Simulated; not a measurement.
**Slab bands of Cu(111)-(√3×√3)R30°-As surface alloy**

Aim: the slab bands of Cu(111)-(√3×√3)R30°-As surface alloy, with their weight on the outer layers.

Program: an electronic-structure code. Level of theory: plane-wave DFT, PBEsol, built-in PAW, in the first sound run; inputs show where later runs differ. Results are calculated unless marked as measured.

## 1. The starting structure

The cell holds 15 atoms: 14 Cu and 1 As. Cell: a = 4.421 Å, b = 4.421 Å, c = 26.937 Å, α = 90.0°, β = 90.0°, γ = 60.0°. Vacuum lies along c.

## 2. Relaxing the slab

The structure is relaxed first, because levels and dipoles at a surface follow the positions of the outer atoms.

Input file input.yaml:

```yaml
crystal:
  lattice:
    - [4.4213289857, 0.0, 0.0]
    - [2.2106644929, 3.8289832201, 0.0]
    - [0.0, 0.0, 26.9369378871]
  atoms:
    - { symbol: Cu, position: [0.0, 0.33333333, 0.3341137006] }
    - { symbol: Cu, position: [0.33333333, 0.66666667, 0.3341137006] }
    - { symbol: Cu, position: [0.66666667, 0.0, 0.3341137006] }
    - { symbol: Cu, position: [0.0, 0.0, 0.4114882886] }
    - { symbol: Cu, position: [0.33333333, 0.33333333, 0.4114882886] }
    - { symbol: Cu, position: [0.66666667, 0.66666667, 0.4114882886] }
    - { symbol: Cu, position: [0.0, 0.66666667, 0.4888628766] }
    - { symbol: Cu, position: [0.33333333, 0.0, 0.4888628766] }
    - { symbol: Cu, position: [0.66666667, 0.33333333, 0.4888628766] }
    - { symbol: Cu, position: [0.0, 0.33333333, 0.5662374647] }
    - { symbol: Cu, position: [0.33333333, 0.66666667, 0.5662374647] }
    - { symbol: Cu, position: [0.66666667, 0.0, 0.5662374647] }
    - { symbol: Cu, position: [0.0, 0.0, 0.6436120527] }
    - { symbol: Cu, position: [0.33333333, 0.33333333, 0.6436120527] }
    - { symbol: As, position: [0.66666667, 0.66666667, 0.6658862994] }
kpoints:
  mp_grid: { grid: [12, 12, 1] }
hamiltonian:
  xc: pbesol
scf:
  occupations: { method: fermi_dirac, width: 0.1 }
  convergence: { dr2_threshold: 1.0e-08 }
efield:
  axis: 3
  dipole_correction: true
  ramp_position: 0.97
  ramp_width: 0.06
relax:
  f_tol: 0.01
  max_steps: 60
  constraints: [{ sites: [0, 1, 2, 3, 4, 5] }]
output:
  write_potential: true
  write_density: true
  volumetric_format: npy
```

Command:

```sh
> dft run input.yaml --threads 4 --pin off --max-ram 12288MiB --backend cpu --events-out ev --progress --plain --runs-dir out
```

Numbers of over 12 decimals in the logs are rounded to 6 here.

The log of the run:

```text
Engine: dft, x86_64-unknown-linux-gnu
Pseudopotentials: kind: paw
Pseudopotential: Cu, paw, valence charge 19, recommended cutoff 420 eV (normal), Cu.paw
Pseudopotential: As, paw, valence charge 15, recommended cutoff 420 eV (normal), As.paw
Functional definition: PBEsol
  exchange = pbesol_x
  correlation = pbesol_c
Crystal: 15 atoms, lattice volume = 456.021 Å³
Basis set: ecut = 420 eV, 8965 PW (Γ), exchange–correlation on 60×60×384 points (8 copies of the dense FFT grid, shifted against one another)
Bands: 169, of which v1, the nominal top of the filled ones, is band 141 counted from 1 (140 counted from 0)
Symmetry: 6 space group operations
Space group: P31m (ITA 157), of the structure as read, at distance tolerance 7.7e-5 Å
k-points: 19 of 144 (time reversal used)
Non-local potential: Cu, projectors of the file, l = 0: 3, l = 1: 2, l = 2: 3, l = 3: 1
Non-local potential: As, projectors of the file, l = 0: 2, l = 1: 2, l = 2: 3, l = 3: 1
PAW form: soft (Blöchl's): semilocal exchange-correlation on the pseudo side does not see the compensation charge
PAW frozen core: Cu, regenerated for the run's functional, and the local potential with it (the file was generated under x = pbe(κ = 0.804, μ = 0.219515), c = pbe(β = 0.066725))
PAW frozen core: As, regenerated for the run's functional, and the local potential with it (the file was generated under x = pbe(κ = 0.804, μ = 0.219515), c = pbe(β = 0.066725))
PAW one-centre angular grid: Cu, 590 points (default); XC on 64 Gauss nodes
PAW one-centre angular grid: As, 590 points (default); XC on 64 Gauss nodes
Initial density: superposition of atomic densities (neutral atoms: chi_scale 0, normalization atom), corrected by the library's trained network
Initial wavefunctions: pseudopotential atomic-orbital guess
Functional: x = pbesol(κ = 0.804, μ = 0.123457), c = pbesol(β = 0.046)
SCF iter   1: F=—  HF=-97053.138554 eV  |F-HF|=—  |Δ(HF+E_count)|=         —  Δρ=1.28e-2  dr2=7.02e-1  ethr=1.77e-3  p=0.034 e·Å  D=1.37e-2 V/Å  ΔV_dip=-0.37 eV  dr2_dipole=9.41e-2  V_vac-E_F(+/−)=4.48/4.85 eV  ⟨swp⟩=6.8  Hψ=13073  notcnv=0  defer=216
efield: sawtooth ramp at fractional position 0.9700 (set: `efield.ramp_position`, or a place that a band, a saddle search or an elastic batch's reference lends), width 0.0600; the density the first Hamiltonian is built on has a dipole p = 0.034 e·Å; the dipole correction subtracts the counter field D = 1.37e-2 V/Å, which shifts the + side's vacuum level by -0.37 eV against the − side's; the planar-averaged density in the ramp window peaks in size at 2.9e-5 e/Å³
preconditioner: auto → LDOS  [metal: Δε(μ)=0.050 eV  Ē_g=8.370 eV  σ=0.100 eV  W_gap=0.12  n_scr=122 (ndim 8)  ℏωp=21.9 eV  f_vac=0.565  D(μ)=5.01/eV (n_scr^D=12)  β→1.0]
SCF iter   2: F=—  HF=-97053.747408 eV  |F-HF|=—  |Δ(HF+E_count)|=   6.09e-1  Δρ=3.28e-2  dr2=2.63e0  ethr=2.50e-4  p=0.023 e·Å  D=9.05e-3 V/Å  ΔV_dip=-0.24 eV  dr2_dipole=3.10e-4  V_vac-E_F(+/−)=4.81/5.05 eV  ⟨swp⟩=3.0  Hψ=7606  notcnv=0  defer=306  recentre
SCF iter   3: F=—  HF=-97053.064587 eV  |F-HF|=—  |Δ(HF+E_count)|=   6.83e-1  Δρ=3.84e-3  dr2=5.76e-2  ethr=2.50e-4  p=0.021 e·Å  D=8.53e-3 V/Å  ΔV_dip=-0.23 eV  dr2_dipole=5.17e-3  V_vac-E_F(+/−)=4.67/4.90 eV  ⟨swp⟩=2.6  Hψ=5965  notcnv=0  defer=306
SCF iter   4: F=—  HF=-97053.055295 eV  |F-HF|=—  |Δ(HF+E_count)|=   9.29e-3  Δρ=6.16e-4  dr2=1.17e-3  ethr=2.05e-5  p=0.020 e·Å  D=7.94e-3 V/Å  ΔV_dip=-0.21 eV  dr2_dipole=4.21e-5  V_vac-E_F(+/−)=4.70/4.91 eV  ⟨swp⟩=2.4  Hψ=5212  notcnv=0  defer=309
SCF iter   5: F=—  HF=-97053.055343 eV  |F-HF|=—  |Δ(HF+E_count)|=   4.73e-5  Δρ=1.51e-4  dr2=1.77e-4  ethr=4.17e-7  p=0.020 e·Å  D=7.95e-3 V/Å  ΔV_dip=-0.21 eV  dr2_dipole=6.55e-6  V_vac-E_F(+/−)=4.70/4.92 eV  ⟨swp⟩=3.4  Hψ=6369  notcnv=0  defer=309
SCF iter   6: F=—  HF=-97053.055469 eV  |F-HF|=—  |Δ(HF+E_count)|=   1.27e-4  Δρ=1.12e-4  dr2=7.07e-5  ethr=6.31e-8  p=0.020 e·Å  D=8.07e-3 V/Å  ΔV_dip=-0.22 eV  dr2_dipole=1.34e-5  V_vac-E_F(+/−)=4.71/4.92 eV  ⟨swp⟩=2.0  Hψ=4254  notcnv=0  defer=309
SCF iter   7: F=—  HF=-97053.055491 eV  |F-HF|=—  |Δ(HF+E_count)|=   2.18e-5  Δρ=8.22e-5  dr2=3.16e-5  ethr=2.51e-8  p=0.021 e·Å  D=8.24e-3 V/Å  ΔV_dip=-0.22 eV  dr2_dipole=7.10e-6  V_vac-E_F(+/−)=4.71/4.93 eV  ⟨swp⟩=2.2  Hψ=4157  notcnv=0  defer=309
SCF iter   8: F=—  HF=-97053.055470 eV  |F-HF|=—  |Δ(HF+E_count)|=   2.07e-5  Δρ=1.41e-5  dr2=2.41e-6  ethr=1.12e-8  p=0.021 e·Å  D=8.32e-3 V/Å  ΔV_dip=-0.22 eV  dr2_dipole=1.11e-6  V_vac-E_F(+/−)=4.71/4.93 eV  ⟨swp⟩=2.1  Hψ=4032  notcnv=0  defer=309
SCF iter   9: F=—  HF=-97053.056154 eV  |F-HF|=—  |Δ(HF+E_count)|=   6.83e-4  Δρ=7.37e-6  dr2=3.10e-7  ethr=8.58e-10  p=0.021 e·Å  D=8.39e-3 V/Å  ΔV_dip=-0.23 eV  dr2_dipole=4.83e-8  V_vac-E_F(+/−)=4.71/4.93 eV  ⟨swp⟩=2.2  Hψ=4458  notcnv=0  defer=309
SCF iter  10: F=—  HF=-97053.056155 eV  |F-HF|=—  |Δ(HF+E_count)|=   9.86e-7  Δρ=6.67e-6  dr2=1.52e-7  ethr=1.10e-10  p=0.021 e·Å  D=8.42e-3 V/Å  ΔV_dip=-0.23 eV  dr2_dipole=3.08e-9  V_vac-E_F(+/−)=4.71/4.94 eV  ⟨swp⟩=2.2  Hψ=4427  notcnv=0  defer=309
SCF iter  11: F=—  HF=-97053.056155 eV  |F-HF|=—  |Δ(HF+E_count)|=   6.40e-8  Δρ=1.68e-6  dr2=1.24e-8  ethr=5.42e-11  p=0.021 e·Å  D=8.42e-3 V/Å  ΔV_dip=-0.23 eV  dr2_dipole=4.96e-10  V_vac-E_F(+/−)=4.71/4.94 eV  ⟨swp⟩=2.0  Hψ=4297  notcnv=0  defer=309
SCF iter  12: F=-97053.056155 eV  HF=-97053.056155 eV  |F-HF|=2.84e-8  |Δ(HF+E_count)|=   4.13e-8  Δρ=5.46e-7  dr2=1.12e-9  ethr=3.56e-12  p=0.021 e·Å  D=8.42e-3 V/Å  ΔV_dip=-0.23 eV  dr2_dipole=2.18e-14  V_vac-E_F(+/−)=4.71/4.94 eV  ⟨swp⟩=9.1  Hψ=20542  notcnv=0
SCF 1 converged in 12 iterations: F = -97053.056155 eV  dr2 = 1.12e-9
  greatest PAW one-centre occupation: 1.000 electrons in one spin orbital (limit 2), on the Cu atom at site 13 (counted from 0), in its partial waves of l = 0
relax step   1: F+E_penalty+E_count = -97053.05615491 eV  Δ(F+E_penalty+E_count) = +0.000e0 eV  max|allowed force component| = 7.959e-1 eV/Å  Δτ_max = 0.0000 Å  (12 SCF iters, accepted)
Initial density: handed on by an earlier stage of this run
Initial wavefunctions: those handed on with the density
iter 1 solved again at ethr=4.27e-5 eV; its pass at ethr=3.10e-3 eV (dr2=1.20e-1 eV) is discarded
SCF iter   1: F=—  HF=-97053.207096 eV  |F-HF|=—  |Δ(HF+E_count)|=         —  Δρ=3.90e-3  dr2=8.64e-2  ethr=4.27e-5  p=0.021 e·Å  D=8.43e-3 V/Å  ΔV_dip=-0.23 eV  dr2_dipole=2.82e-2  V_vac-E_F(+/−)=4.69/4.92 eV  ⟨swp⟩=1.8  Hψ=12351  notcnv=0  defer=300
[...]
SCF iter   1: F=—  HF=-97053.328671 eV  |F-HF|=—  |Δ(HF+E_count)|=         —  Δρ=1.24e-3  dr2=3.54e-3  ethr=8.65e-6  p=0.038 e·Å  D=1.51e-2 V/Å  ΔV_dip=-0.41 eV  dr2_dipole=3.87e-5  V_vac-E_F(+/−)=4.54/4.94 eV  ⟨swp⟩=3.4  Hψ=6441  notcnv=0  defer=316
efield: sawtooth ramp at fractional position 0.9700 (set: `efield.ramp_position`, or a place that a band, a saddle search or an elastic batch's reference lends), width 0.0600; the density the first Hamiltonian is built on has a dipole p = 0.038 e·Å; the dipole correction subtracts the counter field D = 1.51e-2 V/Å, which shifts the + side's vacuum level by -0.41 eV against the − side's; the planar-averaged density in the ramp window peaks in size at 1.8e-5 e/Å³
preconditioner: auto → LDOS  [metal: Δε(μ)=0.027 eV  Ē_g=8.661 eV  σ=0.100 eV  W_gap=0.07  n_scr=122 (ndim 8)  ℏωp=21.9 eV  f_vac=0.578  D(μ)=4.50/eV (n_scr^D=10)  β→1.0]
SCF iter   2: F=—  HF=-97053.327058 eV  |F-HF|=—  |Δ(HF+E_count)|=   1.61e-3  Δρ=3.88e-4  dr2=9.95e-4  ethr=1.26e-6  p=0.037 e·Å  D=1.45e-2 V/Å  ΔV_dip=-0.39 eV  dr2_dipole=1.41e-4  V_vac-E_F(+/−)=4.55/4.94 eV  ⟨swp⟩=2.3  Hψ=6336  notcnv=0  defer=316
SCF iter   3: F=—  HF=-97053.326900 eV  |F-HF|=—  |Δ(HF+E_count)|=   1.58e-4  Δρ=3.83e-4  dr2=3.98e-4  ethr=3.54e-7  p=0.038 e·Å  D=1.51e-2 V/Å  ΔV_dip=-0.41 eV  dr2_dipole=2.75e-6  V_vac-E_F(+/−)=4.54/4.94 eV  ⟨swp⟩=2.6  Hψ=5635  notcnv=0  defer=316
SCF iter   4: F=—  HF=-97053.326821 eV  |F-HF|=—  |Δ(HF+E_count)|=   7.98e-5  Δρ=1.31e-4  dr2=5.04e-5  ethr=1.42e-7  p=0.038 e·Å  D=1.49e-2 V/Å  ΔV_dip=-0.40 eV  dr2_dipole=2.62e-6  V_vac-E_F(+/−)=4.54/4.94 eV  ⟨swp⟩=2.9  Hψ=5818  notcnv=0  defer=316
SCF iter   5: F=—  HF=-97053.326773 eV  |F-HF|=—  |Δ(HF+E_count)|=   4.78e-5  Δρ=3.78e-5  dr2=3.86e-6  ethr=1.79e-8  p=0.038 e·Å  D=1.49e-2 V/Å  ΔV_dip=-0.40 eV  dr2_dipole=9.38e-8  V_vac-E_F(+/−)=4.54/4.94 eV  ⟨swp⟩=2.9  Hψ=4959  notcnv=0  defer=316
SCF iter   6: F=—  HF=-97053.327415 eV  |F-HF|=—  |Δ(HF+E_count)|=   6.42e-4  Δρ=8.26e-6  dr2=2.79e-7  ethr=1.38e-9  p=0.038 e·Å  D=1.49e-2 V/Å  ΔV_dip=-0.40 eV  dr2_dipole=2.24e-8  V_vac-E_F(+/−)=4.54/4.94 eV  ⟨swp⟩=2.1  Hψ=5542  notcnv=0  defer=316
SCF iter   7: F=—  HF=-97053.327416 eV  |F-HF|=—  |Δ(HF+E_count)|=   8.25e-7  Δρ=4.53e-6  dr2=8.18e-8  ethr=9.93e-11  p=0.038 e·Å  D=1.49e-2 V/Å  ΔV_dip=-0.40 eV  dr2_dipole=6.66e-9  V_vac-E_F(+/−)=4.54/4.94 eV  ⟨swp⟩=2.1  Hψ=5048  notcnv=0  defer=316
SCF iter   8: F=—  HF=-97053.327416 eV  |F-HF|=—  |Δ(HF+E_count)|=   1.97e-7  Δρ=2.06e-6  dr2=1.54e-8  ethr=2.91e-11  p=0.038 e·Å  D=1.49e-2 V/Å  ΔV_dip=-0.40 eV  dr2_dipole=1.80e-11  V_vac-E_F(+/−)=4.54/4.94 eV  ⟨swp⟩=2.0  Hψ=5130  notcnv=0  defer=316
SCF iter   9: F=-97053.327416 eV  HF=-97053.327416 eV  |F-HF|=1.34e-8  |Δ(HF+E_count)|=   1.17e-8  Δρ=4.82e-7  dr2=1.60e-9  ethr=3.56e-12  p=0.038 e·Å  D=1.49e-2 V/Å  ΔV_dip=-0.40 eV  dr2_dipole=1.98e-13  V_vac-E_F(+/−)=4.54/4.94 eV  ⟨swp⟩=8.8  Hψ=20513  notcnv=0
SCF 5 converged in 9 iterations: F = -97053.327416 eV  dr2 = 1.60e-9
relax step   5: F+E_penalty+E_count = -97053.32741583 eV  Δ(F+E_penalty+E_count) = -2.355e-3 eV  max|allowed force component| = 5.652e-3 eV/Å  Δτ_max = 0.0162 Å  (9 SCF iters, accepted)
NSCF: frozen V_eff on 19 k-points
the band table was solved once a step of the walk had ended and its energy, with any forces and stress, was formed, with the checks that follow a solve (15701 applications of the Hamiltonian). They found nothing against the state; the energy, forces and stress were not computed again (output.eigenvalues in the input reference)
WARN: The output density's exchange-correlation potential varies sharply where the density is thin. Do not read a vacuum level from v_tot or v_xc, or from such a field of the output density. On a cell that repeats whose density bears no net charge and no dipole along the vacuum's axis use v_es (v_loc + v_h of the components); under efield.dipole_correction with no amplitude use v_es + v_field, which holds any externa [...]
SCF converged after 9 iterations
Free energy (F): -97053.327416 eV
Harris-Foulkes:  -97053.327416 eV  (|F-HF|=1.34e-8)
Internal energy: -97053.175536 eV  (E = F + TS)
E sigma→0 (E₀):  -97053.251476 eV
Entropy (-TS):   -0.151880 eV (-10.125 meV/atom)
Fermi energy:    3.758156 eV
Dipole field:    D = 0.014894 V/Å  (p = 0.037536 e·Å, saw-weighted, corrected)
Work function:   Φ+ = 4.5423 eV   Φ− = 4.9435 eV
Levels:          The Fermi level and band energies are counted from a zero that moves with the ramp; work functions are not
--- Per-component energies (eV) ---
  E_band       = -8808.902489
  E_kinetic    = 4304.608873
  E_local      = -801761.754536  (includes V_loc(G=0)·N_el)
  E_nonlocal   = 4830.450463
  E_hartree    = 395796.490392
  E_xc         = -1320.356970
  E_vxc        = -1688.432739  (∫ρ·V_xc dr)
  E_paw        = -24576.635029  (= ΣΔE_a)
  E_vpaw       = -6088.442057  (= ΣTr[D̂ρ^β])
  E_aug_tail   = 0.003473  (compensation charges beyond the density's cutoff)
  E_efield     = 0.000280  (sawtooth field / dipole correction)
  E_vefield    = 1.698436  (∫n·V_field dr)
  E_ewald      = 325670.164259
  E_core_change = 3.853259  (= ΣΔE_core)
  E_smearing   = -0.151880  (= −TS)
  E_closure    = 0.000000  (closes the sum)
  Σ components = -97053.327416   (vs F -97053.327416, Δ=0.00e0)
--- Forces (eV/Å), atoms counted from 1 ---
  atom   1  Cu     0.00708080    -0.01226431     0.27166727
  atom   2  Cu    -0.01416161     0.00000000     0.27166727
  atom   3  Cu     0.00708080     0.01226431     0.27166727
  atom   4  Cu    -0.00000000     0.00000000    -0.32164269
  atom   5  Cu    -0.00000000    -0.00000000    -0.32164269
  atom   6  Cu    -0.00000000    -0.00000000    -0.15250280
  atom   7  Cu    -0.00408268     0.00000000    -0.00339364
  atom   8  Cu     0.00204134    -0.00353571    -0.00339364
  atom   9  Cu     0.00204134     0.00353571    -0.00339364
  atom  10  Cu    -0.00229171     0.00396935    -0.00565162
  atom  11  Cu     0.00458341    -0.00000000    -0.00565162
  atom  12  Cu    -0.00229171    -0.00396935    -0.00565162
  atom  13  Cu     0.00000000     0.00000000     0.00249353
  atom  14  Cu    -0.00000000    -0.00000000     0.00249353
  atom  15  As    -0.00000000    -0.00000000     0.00293095
  max |Σ_I F_I| component: 4.14e-6 eV/Å
--- Band table (eV; the first three rows and the last of 19) ---
  k-point 0: bands = [... 137 lower, 3.3197, 4.3406, 4.3406, 6.1333, 6.1333, 6.9293, 6.9447, 7.0640, ... 24 higher]
  k-point 1: bands = [... 137 lower, 3.3676, 4.0339, 4.3025, 5.6634, 6.0219, 6.3191, 6.3925, 6.6874, ... 24 higher]
  k-point 2: bands = [... 137 lower, 3.4675, 3.7888, 4.2385, 4.5340, 5.3040, 5.5475, 5.9039, 6.3419, ... 24 higher]
  k-point 18: bands = [... 137 lower, 2.2206, 2.2382, 2.2382, 2.9944, 3.6168, 3.6168, 4.5477, 5.7163, ... 24 higher]
--- Relaxed structure (5 steps of the walk, 5 accepted, 0 SCFs on fresh bases) ---
  F+E_penalty+E_count = -97053.32741583 eV   max|allowed force component| = 5.652e-3 eV/Å
  atoms:
    - { symbol: Cu, position: [1.6666666935449825e-9, 0.333333, 0.3341137006] }
    - { symbol: Cu, position: [0.333333, 0.666667, 0.3341137006] }
    - { symbol: Cu, position: [0.666667, 1.6666666738076843e-9, 0.3341137006] }
    - { symbol: Cu, position: [0.0, 0.0, 0.4114882886] }
    - { symbol: Cu, position: [0.333333, 0.333333, 0.4114882886] }
    - { symbol: Cu, position: [0.666667, 0.666667, 0.4114882886] }
    - { symbol: Cu, position: [0.00254954, 0.666667, 0.486992] }
    - { symbol: Cu, position: [0.330784, 0.00254954, 0.486992] }
    - { symbol: Cu, position: [0.666667, 0.330784, 0.486992] }
    - { symbol: Cu, position: [-0.00281262, 0.336146, 0.562405] }
    - { symbol: Cu, position: [0.336146, 0.666667, 0.562405] }
    - { symbol: Cu, position: [0.666667, -0.00281262, 0.562405] }
    - { symbol: Cu, position: [-1.8058074307220345e-18, -5.64994152951108e-19, 0.639272] }
    - { symbol: Cu, position: [0.333333, 0.333333, 0.639272] }
    - { symbol: As, position: [0.666667, 0.666667, 0.644055] }
```

Wall time 2.8 min (4 threads of Intel Xeon Platinum 8375C at 2.90GHz (Ice Lake), shared host); peak memory 2.3 GiB; 11 min of CPU time.

Step by step:

```
step  energy less that of the first step (eV)  largest force component (eV/Å)
   1                                   0.0000                          0.7959
   2                                  -0.1387                          0.5825
   3                                  -0.2324                          0.3136
   4                                  -0.2689                          0.0733
   5                                  -0.2713                          0.0057
```

Forces are held to the 6 operations that the run works with; a distortion that breaks them can't arise in this run.

The atoms that moved most (Å):

```
atom      dx      dy      dz  length
As15   0.000   0.000  -0.588   0.588
Cu14   0.000   0.000  -0.117   0.117
Cu13   0.000   0.000  -0.117   0.117
Cu11   0.012   0.000  -0.103   0.104
Cu12  -0.006  -0.011  -0.103   0.104
Cu10  -0.006   0.011  -0.103   0.104
 Cu7   0.011   0.000  -0.050   0.052
 Cu9  -0.006  -0.010  -0.050   0.052
```

This step gave:

| Quantity | Value |
| --- | --- |
| energy at zero smearing | -97053.2515 eV |
| work function, upper face | 4.542 eV |
| work function, lower face | 4.944 eV |
| dipole along the normal | 0.03754 e·Å |
| step between the vacuum levels | -0.4012 eV |

The relaxation took 5 steps and lowered the energy by 0.27 eV; the largest force on the free atoms ends at 0.0057 eV/Å.

The work function of the upper face is 4.54 eV.

(Continued in part 2 of 3.)

[Logs are printed without paths, hosts, clocks, repeated set-up lines and the standing remarks that a program may print on its own settings, such as how far it seeks lower states.]

[Hosts, paths, dates, database ids (printed as entryN), source tags and the programs' standing remarks are cut or masked in the printed files.]

[Maps of the electrostatic potential energy from the program leave out the sawtooth potential of an applied field or a dipole correction, so their vacuum need not be flat; planar profiles and work functions include it.]
